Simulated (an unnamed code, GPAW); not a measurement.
# Ballistic transport through a Mo chain with a C atom bridging one bond, cheap and dear, part 3 of 3

Wanted: the zero-bias transmission of a Mo chain with a C atom bridging one bond on a ladder of levels, with run times.

GPAW 26.7.0 and the unnamed code; unnamed-code plane waves; Landauer transmission by layers, zero bias (the session's first sound run).

So far, transmission at the Fermi level (one spin): step 2 (plane waves, PBE) 5.03; step 3 (GPAW, dzp, PBE, GPAW) 5.04; step 4 (GPAW, szp: basis = "szp(dzp)", PBE, GPAW) 5.05; step 5 (GPAW, sz: basis = "sz(dzp)", PBE, GPAW) 5.02; step 6 (LDA in the dzp basis: xc = "LDA") 5.08.

## Step 9: Temperature 30, density threshold 0.001

Temperature enters only through the Fermi window. The Hamiltonian is taken from the last density. The density threshold is one of the tests that end the cycle; the energy must settle too, so a loose value may not be the test that decides.

This step: GPAW LCAO, PAW setups; Landauer transmission from Green's functions with principal layers (ASE), zero bias (GPAW 26.7.0).

File run.py:

```python
import json
import numpy as np
from ase import Atoms
from ase.transport.calculators import TransportCalculator
from gpaw import GPAW, FermiDirac
from gpaw.lcao.tools import get_lcao_hamiltonian
from scipy.linalg import eigh

# The junction with lead layers at both ends, along the third cell vector
device = Atoms(
    ['Mo', 'Mo', 'Mo', 'Mo', 'Mo', 'Mo', 'Mo', 'C', 'Mo', 'Mo', 'Mo', 'Mo', 'Mo', 'Mo', 'Mo'],
    positions=[
        [4.50000, 4.50000, 1.12500],
        [4.50000, 4.50000, 3.37500],
        [4.50000, 4.50000, 5.62500],
        [4.50000, 4.50000, 7.87500],
        [4.50000, 4.50000, 10.12500],
        [4.50000, 4.50000, 12.37500],
        [4.50000, 4.50000, 14.62500],
        [5.72145, 4.50000, 15.85000],
        [4.50000, 4.50000, 17.07500],
        [4.50000, 4.50000, 19.32500],
        [4.50000, 4.50000, 21.57500],
        [4.50000, 4.50000, 23.82500],
        [4.50000, 4.50000, 26.07500],
        [4.50000, 4.50000, 28.32500],
        [4.50000, 4.50000, 30.57500]],
    cell=[[9.0, 0.0, 0.0], [0.0, 9.0, 0.0], [0.0, 0.0, 31.7]],
    pbc=True)

# One principal layer of the lead: the first 5 atoms of the device
lead = Atoms(
    ['Mo', 'Mo', 'Mo', 'Mo', 'Mo'],
    positions=[
        [4.50000, 4.50000, 1.12500],
        [4.50000, 4.50000, 3.37500],
        [4.50000, 4.50000, 5.62500],
        [4.50000, 4.50000, 7.87500],
        [4.50000, 4.50000, 10.12500]],
    cell=[[9.0, 0.0, 0.0], [0.0, 9.0, 0.0], [0.0, 0.0, 11.25]],
    pbc=True)

settings = dict(mode='lcao', basis='dzp', xc='PBE', h=0.2,
                occupations=FermiDirac(0.1), maxiter=250,
                mixer=dict(beta=0.1, nmaxold=8, weight=100.0),
                convergence=dict(density=0.001))
energies = np.arange(-2, 2 + 1e-9, 0.05)
eta = 0.0001
n1, n2 = 1, 1
# k and -k transmit alike, so half of the mesh across the current serves
mesh = [(i, j) for i in range(n1) for j in range(n2) if (i, j) <= (-i % n1, -j % n2)]
weights = np.array([1 if (i, j) == (-i % n1, -j % n2) else 2 for i, j in mesh]) / (n1 * n2)

# [... helper functions left out ...]
fermi_lead = ground_state(lead, (1, 1, 10), 'lead.txt')
fermi_device = ground_state(device, (1, 1, 3), 'device.txt')
# [... loop over the mesh left out, but for ...]
        # Shift the lead onto the potential of the device's first layer
        shift = ((H[:, 0, 0] - H0[:, 0, 0]) / S0[0, 0]).real.mean()
# [...]
kT = 8.617333e-5 * 30
bias = [0.1, 0.2, 0.5, 1.0, 1.5, 2.0]
# [... integrals and printing left out ...]
```

Run with:

```console
$ OMP_NUM_THREADS=1 OPENBLAS_NUM_THREADS=2 python run.py
```

Log:

```text
basis functions: device 419, principal layer 145
Fermi level: lead -2.7408 eV, device -2.7383 eV; lead shifted by 0.0069 eV
largest coupling past the next layer 2.80e-05 eV, largest misfit of the first layer 0.029 eV
  E-E_F (eV)   T (one spin)  [channel counts left out]
    -2.000    1.5608e+00
    -1.950    1.5574e+00
    -1.900    1.5540e+00
    -1.850    1.5510e+00
    -1.800    1.5491e+00
    -1.750    1.5494e+00
    -1.700    1.5711e+00
    -1.650    1.5487e+00
    -1.600    1.5574e+00
    -1.550    1.5676e+00
    -1.500    1.9675e+00
    -1.450    1.6947e+00
    -1.400    1.7779e+00
    -1.350    1.8564e+00
    -1.300    1.9368e+00
    -1.250    2.0213e+00
[...]
1.650    2.2783e+00
     1.700    2.1641e+00
     1.750    2.0459e+00
     1.800    1.9216e+00
     1.850    1.7870e+00
     1.900    1.6329e+00
     1.950    1.4404e+00
     2.000    1.1285e+00
conductance at 30 K: 5.0444 G0 a cell; thermopower -0.08962 uV/K
current from the zero-bias T(E) at 0.1 V: 39.08 uA
current from the zero-bias T(E) at 0.2 V: 78.141 uA
current from the zero-bias T(E) at 0.5 V: 194.95 uA
current from the zero-bias T(E) at 1.0 V: 384.99 uA
current from the zero-bias T(E) at 1.5 V: 563.41 uA
current from the zero-bias T(E) at 2.0 V: 715.59 uA
```

This step gave:

```yaml
conductance: 5.044 G₀
largest_coupling_past_the_next_principal_layer: 2.80e-5 eV
largest_misfit_of_the_first_principal_layer: 0.02937 eV
shift_that_aligns_the_lead: 0.006946 eV
transmission_at_the_fermi_level_one_spin: 5.044
```

One spin. Transmission, zone mean against energy, zero at the Fermi level:

| energy (eV) | transmission, zone mean |
| --- | --- |
| -2.000 | 1.56 |
| -1.800 | 1.55 |
| -1.600 | 1.56 |
| -1.400 | 1.78 |
| -1.200 | 2.11 |
| -1.000 | 2.54 |
| -0.800 | 3.56 |
| -0.600 | 4.21 |
| -0.400 | 4.59 |
| -0.200 | 4.89 |
| 0.000 | 5.04 |
| 0.200 | 5.15 |
| 0.400 | 5.19 |
| 0.600 | 5.11 |
| 0.800 | 4.94 |
| 1.000 | 4.57 |
| 1.200 | 3.98 |
| 1.400 | 2.79 |
| 1.600 | 2.39 |
| 1.800 | 1.92 |
| 2.000 | 1.13 |

Not self-consistent under bias; the bias window is split evenly. Current through one cell, from the zero-bias transmission against bias:

| bias (V) | current through one cell, from the zero-bias transmission (mA) |
| --- | --- |
| 0.100 | 0.0391 |
| 0.200 | 0.0781 |
| 0.500 | 0.195 |
| 1.000 | 0.385 |
| 1.500 | 0.563 |
| 2.000 | 0.716 |

Table of transmission of the three most open eigenchannels by energy, zero at the Fermi level:

| energy (eV) | channel 1 | channel 2 | channel 3 |
| --- | --- | --- | --- |
| -2.00 | 0.999 | 0.443 | 0.118 |
| -1.90 | 0.999 | 0.473 | 0.0822 |
| -1.80 | 0.998 | 0.504 | 0.0465 |
| -1.70 | 0.998 | 0.557 | 0.0163 |
| -1.55 | 0.992 | 0.575 | 4.1e-4 |
| -1.45 | 0.992 | 0.671 | 0.0181 |
| -1.35 | 0.994 | 0.719 | 0.0782 |
| -1.25 | 0.995 | 0.755 | 0.142 |
| -1.15 | 0.995 | 0.781 | 0.247 |
| -1.05 | 0.995 | 0.801 | 0.372 |
| -0.90 | 0.994 | 0.820 | 0.583 |
| -0.80 | 0.988 | 0.835 | 0.832 |
| -0.70 | 0.987 | 0.872 | 0.861 |
| -0.60 | 0.985 | 0.897 | 0.877 |
| -0.50 | 0.985 | 0.910 | 0.892 |
| -0.40 | 0.985 | 0.924 | 0.921 |
| -0.25 | 0.987 | 0.951 | 0.938 |
| -0.15 | 0.986 | 0.976 | 0.951 |
| -0.05 | 0.990 | 0.977 | 0.946 |
| 0.00 | 0.991 | 0.982 | 0.947 |
| 0.05 | 0.991 | 0.986 | 0.948 |
| 0.15 | 0.994 | 0.990 | 0.952 |
| 0.25 | 0.996 | 0.984 | 0.949 |
| 0.40 | 0.997 | 0.958 | 0.944 |
| 0.50 | 0.996 | 0.958 | 0.937 |
| 0.60 | 0.994 | 0.965 | 0.921 |
| 0.70 | 0.992 | 0.968 | 0.918 |
| 0.80 | 0.989 | 0.969 | 0.915 |
| 0.90 | 0.985 | 0.970 | 0.910 |
| 1.05 | 0.977 | 0.967 | 0.903 |
| 1.15 | 0.969 | 0.960 | 0.897 |
| 1.25 | 0.960 | 0.949 | 0.889 |
| 1.35 | 0.927 | 0.894 | 0.878 |
| 1.45 | 0.930 | 0.883 | 0.757 |
| 1.55 | 0.907 | 0.885 | 0.628 |
| 1.70 | 0.888 | 0.855 | 0.396 |
| 1.80 | 0.889 | 0.792 | 0.232 |
| 1.90 | 0.885 | 0.663 | 0.0838 |
| 2.00 | 0.854 | 0.274 | 7.7e-4 |

With these changes, and at 30 K in place of 77 K, the conductance is 5.04 G₀ against 5.04 in the dzp run; T at the Fermi level, which temperature doesn't enter, is 5.04 against 5.04.

## Step 10: SCF mesh 1×1×1, basis sz(dzp), mixing 0.25

The SCF mesh sets the Fermi level of the repeated cell. A smaller basis is cheaper in every inversion. Mixing changes the road to self-consistency, not its end. The mixing history changes the road to self-consistency, not its end.

run.py: that of step 9 with these lines changed.

```diff
@@ -42,6 +42,6 @@
 
-settings = dict(mode='lcao', basis='dzp', xc='PBE', h=0.2,
+settings = dict(mode='lcao', basis='sz(dzp)', xc='PBE', h=0.2,
                 occupations=FermiDirac(0.1), maxiter=250,
-                mixer=dict(beta=0.1, nmaxold=8, weight=100.0),
-                convergence=dict(density=0.001))
+                mixer=dict(beta=0.25, nmaxold=12, weight=100.0),
+                convergence=dict(density=0.0001))
 energies = np.arange(-2, 2 + 1e-9, 0.05)
@@ -55,3 +55,3 @@
 fermi_lead = ground_state(lead, (1, 1, 10), 'lead.txt')
-fermi_device = ground_state(device, (1, 1, 3), 'device.txt')
+fermi_device = ground_state(device, (1, 1, 1), 'device.txt')
 # [... loop over the mesh left out, but for ...]
@@ -60,3 +60,3 @@
 # [...]
-kT = 8.617333e-5 * 30
+kT = 8.617333e-5 * 77
 bias = [0.1, 0.2, 0.5, 1.0, 1.5, 2.0]
```

Log:

```text
basis functions: device 186, principal layer 65
Fermi level: lead -2.9955 eV, device -2.9478 eV; lead shifted by 0.1169 eV
largest coupling past the next layer 2.78e-05 eV, largest misfit of the first layer 0.191 eV
  E-E_F (eV)   T (one spin)  [channel counts left out]
    -2.000    1.5894e+00
    -1.950    1.5952e+00
    -1.900    1.5984e+00
    -1.850    1.5997e+00
    -1.800    1.5999e+00
    -1.750    1.6001e+00
    -1.700    1.6010e+00
    -1.650    1.6038e+00
    -1.600    1.6093e+00
    -1.550    1.6182e+00
    -1.500    1.6314e+00
    -1.450    1.6491e+00
    -1.400    1.6713e+00
    -1.350    1.6945e+00
    -1.300    1.5253e+00
    -1.250    1.7940e+00
[...]
1.650    2.5711e+00
     1.700    2.5014e+00
     1.750    2.4325e+00
     1.800    2.3684e+00
     1.850    2.3116e+00
     1.900    2.2632e+00
     1.950    2.2217e+00
     2.000    2.1828e+00
conductance at 77 K: 4.5268 G0 a cell; thermopower 0.3581 uV/K
current from the zero-bias T(E) at 0.1 V: 35.068 uA
current from the zero-bias T(E) at 0.2 V: 70.118 uA
current from the zero-bias T(E) at 0.5 V: 175.85 uA
current from the zero-bias T(E) at 1.0 V: 349.8 uA
current from the zero-bias T(E) at 1.5 V: 508.09 uA
current from the zero-bias T(E) at 2.0 V: 643.62 uA
```

The run finished with changed settings (scf_mesh = [1, 1, 1], basis = "sz(dzp)", beta = 0.25 and nmaxold = 12); it serves as a test.

Side by side:

| quantity | this run | sound run | difference |
| --- | --- | --- | --- |
| conductance (G₀) | 4.5268 | 5.0433 | -0.517 |
| largest coupling past the next principal layer (eV) | 2.781e-5 | 2.799e-5 | -1.8e-7 |
| largest misfit of the first principal layer (eV) | 0.19101 | 0.029756 | 0.161 |
| shift that aligns the lead (eV) | 0.11690 | 0.0060666 | 0.111 |
| basis functions of the junction | 186 | 419 | -233 |
| basis functions of a principal layer | 65 | 145 | -80 |
| transmission at the Fermi level (one spin) | 4.5272 | 5.0436 | -0.516 |

One result that differs is the largest misfit of the first principal layer, 0.191 eV against 0.0298 eV.

## Step 11: What came out

```yaml
conductance: 5.04 G₀
transmission_at_the_fermi_level_mean_of_the_spins: 5.04
thermopower: about 0 (under 1.5 μV/K)
```

In the dzp basis the junction conducts 5.04 G₀ at 77 K, with T = 5.04 a spin at the Fermi level; the sz basis reaches that conductance within 10 %. Plane waves (PBE) give T = 5.03 there. At the Fermi level the three most open eigenchannels pass 0.99, 0.98 and 0.95. Measured against the first run (pw-pbe), the nearest curve is that of dzp-LDA (r.m.s. 0.093) and the farthest that of sz (0.24). Wall time: 1602 s (pw-pbe), on a shared host. The geometry was built from estimated bond lengths and not relaxed, so the numbers describe this model structure. The run had no spin polarisation, so a magnetic state, which chains and small molecules with open shells often have, wasn't tested. An evenly spaced straight chain is an idealisation: free chains tend to dimerise, zigzag or, where a band edge lies near the Fermi level, turn magnetic. The currents use the zero-bias T(E) throughout, which holds only while the bias is small against the distance to the nearest feature. The energy step is wider than the thermal energy, so the conductance and thermopower rest on interpolation of T(E).

[Logs are printed without paths, hosts, clocks, repeated set-up lines and the standing remarks that a program may print on its own settings, such as how far it seeks lower states.]

[Hosts, paths, dates, database ids (printed as entryN), source tags and the programs' standing remarks are cut or masked in the printed files.]
